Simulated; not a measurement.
# Vacuum-level step, gap and interlayer charge of a four-sheet polar stack of layered Ga₂S₃

## What is wanted

A sheet with unlike faces gives its two sides different work functions. If sheets stacked the same way up added their steps without limit, a thin stack could set almost any band offset at a contact. This memo finds the step of one ferroelectric-type Ga₂S₃ sheet, the step and gap to expect of four in AB stacking, and the charge that must move between them to account for a full density-functional calculation of the stack.

This polar layer is a model. It was built from a layered structure type and relaxed, and its existence as a free sheet is not taken for granted. The familiar bulk forms of Ga₂S₃ are tetrahedral frameworks, not stacks of such layers.

| quantity | symbol | value | unit | origin |
| --- | --- | --- | --- | --- |
| dipole of a cell of the monolayer along the upward normal | $p$ | −0.09047 | e Å | computed [1] |
| area of its cell | $A$ | 11.25 | Å² | computed [1] |
| distance between its outer atomic planes | $t$ | 5.945 | Å | computed [1] |
| sheets in the stack | $n$ | 4 | – | from the cell |
| distance between the mid-planes of neighbouring sheets | $d$ | 8.982 | Å | computed [1] |
| dipole per unit field of the monolayer's cell, small fields | $\alpha$ | 0.4659 | e Å²/V | computed [2] |
| computed step of the stack | $\Delta_n^{ref}$ | 3.253 | eV | computed [1] |
| gap of the monolayer | $E_{g,1}$ | 1.772 | eV | computed [1] |
| area of the stack's cell | $A_s$ | 11.24 | Å² | computed [1] |

[1] Computed: unnamed code, plane-wave DFT, PBE-D3(BJ), built-in PAW.

[2] Computed: unnamed code, plane-wave DFT, PBE-D3(BJ), built-in PAW; response to a field along the normal, atoms held.

Constants: $\varepsilon_0$ = 8.8542×10⁻¹² F/m; $e$ = 1.6022×10⁻¹⁹ C; $c$ = 2.9979×10⁸ m/s.

## Model

Across a neutral sheet, Poisson's equation reads $\varepsilon_0\,d^2V/dz^2=-\rho(z)$, with $\rho$ averaged over the plane. The field vanishes on both sides, and integrating twice gives a potential step $p/(\varepsilon_0A)$. An electron's energy therefore changes by

$$\Delta_1=-\frac{e\,p}{\varepsilon_0A},$$

counted as the level above less the level below.

The first approximation is that contact leaves each sheet's dipole unchanged. As an ideal dipole sheet has no outside field, the steps then add. Each sheet's bands ride on the steps below it, so the outermost sheets are offset by $n-1$ steps:

$$\Delta_n=n\Delta_1,\qquad E_{g,n}=E_{g,1}-(n-1)|\Delta_1|.$$

The second approximation treats moved charge as charged plates, one at each mid-plane. A charge $q$ per cell crossing each gap sets up a field $q/(\varepsilon_0A)$. Polarisation of each layer removes a length $\ell=\alpha/(\varepsilon_0A)$ from the spacing over which this field acts, which leaves $d_{eff}=d-\ell$.

## One sheet

In units suited to the cell,

$$\tilde\varepsilon_0=\frac{8.8542\times10^{-12}}{1.6022\times10^{-19}}\times10^{-10}=0.005526\ \frac{e}{\mathrm{V\,Å}}.$$

The step is

$$\Delta_1=-\frac{-0.09047}{0.005526\times11.25}=1.455\ \mathrm{eV}.$$

The dipole points down, so the vacuum level is higher on the upper side. For one sheet this relation is an identity of the calculation and tests nothing.

With $1\ \mathrm{D}=10^{-21}/c$ C m ($c$ in m/s), the dipole in debye is

$$p_D=-0.09047\times1.6022\times10^{-19}\times10^{-10}\times2.9979\times10^{8}\times10^{21}=-0.435\ \mathrm{D}.$$

Spread over the atoms' span, the step would mean a mean field of

$$F_{in}=\frac{1.455}{5.945}\times10=2.45\ \mathrm{V/nm}.$$

## Four sheets without charge flow

$$\Delta_4=4\times1.455=5.820\ \mathrm{eV}$$

$$E_{g,4}=1.772-3\times1.455=-2.59\ \mathrm{eV}$$

The negative gap shows that this state cannot last: the top sheet's valence edge would lie far above the bottom sheet's conduction edge. Electrons must move down the stack until the overlap is nearly gone.

The offset between the outermost sheets then stays near $E_{g,1}$. The vacuum step is that offset plus one sheet's own step:

$$\Delta_{sat}\approx E_{g,1}+\Delta_1=1.772+1.455=3.227\ \mathrm{eV}.$$

## Charge inferred from the missing step

The screening length and the screened spacing are

$$\ell=\frac{0.4659}{0.005526\times11.25}=7.494\ \mathrm{Å},\qquad d_{eff}=8.982-7.494=1.49\ \mathrm{Å}.$$

The full calculation gives a step of 3.253 eV, which is 2.567 eV below the additive value. Counting electrons moved upward as positive,

$$q=\frac{(\Delta_4^{ref}-\Delta_4)\,\tilde\varepsilon_0A}{(n-1)\,d_{eff}}=\frac{-2.567}{3}\times\frac{0.005526\times11.25}{1.49}=-0.0357\ e.$$

The sign means that electrons move down. The same charge crosses every gap, so the inner sheets stay neutral, the top sheet is left positive and the bottom one negative. As a sheet density,

$$n_s=\frac{0.0357}{11.25}\times10^{16}=3.17\times10^{13}\ \mathrm{cm^{-2}}.$$

| quantity | model | reference value | unit | model less reference |
| --- | --- | --- | --- | --- |
| vacuum step of the stack | 5.820 | 3.253 (a) | eV | +2.57 (+79 %) |
| gap of the stack (a negative value means overlapping bands) | −2.59 | −0.0324 (a) | eV | −2.56 |

(a) Full calculation, as in [1].

## What the comparison shows

The additive estimate is 79 % too high in the step. The gap misses by nearly the same energy with the opposite sign, because both errors come from an offset that was allowed to grow past the gap.

The saturated estimate lies only 0.026 eV below the full calculation. The small band overlap found there, 0.032 eV, agrees with this remainder in sign and roughly in size. Saturation is thus well supported, within one functional. Additivity before the gap closes is hardly tested, since any sufficiently steep staircase would end near the same value.

The inferred charge is much less secure. It is no independent result, and it rests on a small difference of two lengths: a 1 % change in $\ell$ changes $q$ by about 5 %.

It is also an effective charge. The plate model assigns the whole missing step to charge crossing the gaps, so any change of the sheets' own dipoles on contact is counted in it too. It should not be read as the number of free electrons in the conduction band.

The atoms were held fixed in the response used for $\alpha$. Letting them respond would lengthen $\ell$ and raise the plate-model charge.

## Answer and its doubt

One sheet makes a step of 1.455 eV. Simple addition predicts 5.820 eV and strongly overlapping bands for four, but charge flow holds the step near 3.3 eV and the gap near zero. To explain the full calculation, the plate model asks for about 0.036 electrons per cell to cross each gap, downwards. This is an effective charge inferred from the missing step, not an independent result.

For a real stack the main doubt is the gap. Semilocal functionals commonly put it too low by something like 1 eV in such semiconductors, and the saturated step would rise by about the same amount. Four sheets should still saturate, but at a step nearer 4 eV.

Three further calculations would improve the answer:

- a monolayer gap from a hybrid functional or a quasiparticle method;
- a two-sheet stack, which the staircase leaves with an open gap and which would therefore test additivity;
- the plane-averaged density of the stack less that of its separate sheets, to locate the moved charge.

## Use in a design

The step is the difference between the work functions of the two faces, which a Kelvin probe could measure on a clean stack free of adsorbed charge. For a contact layer, the useful rule is that the step grows with each added sheet only until the gap closes; further sheets add almost nothing.

That rule can bear an error of several tenths of an eV. A contact barrier cannot: at room temperature an error of 0.1 eV changes a thermally activated current by a factor of roughly fifty. The step given here should not be used to set such a barrier without a better gap or a measurement.

Measured cost of this study's runs, whether or not they are used above (PBE-D3(BJ), Ga2S3, k-mesh 18×18×1, cutoff 420 eV), on shared hosts:

| run | atoms | hardware | runs | wall time |
| --- | --- | --- | --- | --- |
| SCF, bands and DOS | 20 | 4 threads of Arm Neoverse V2 | 1 | 3.8 min |
| SCF, bands and DOS | 5 | 2 threads of Arm Neoverse V1 | 1 | 27 s |
| SCF and bands | 5 | 2 threads of Arm Neoverse V1 | 2 | 28 to 29 s each |
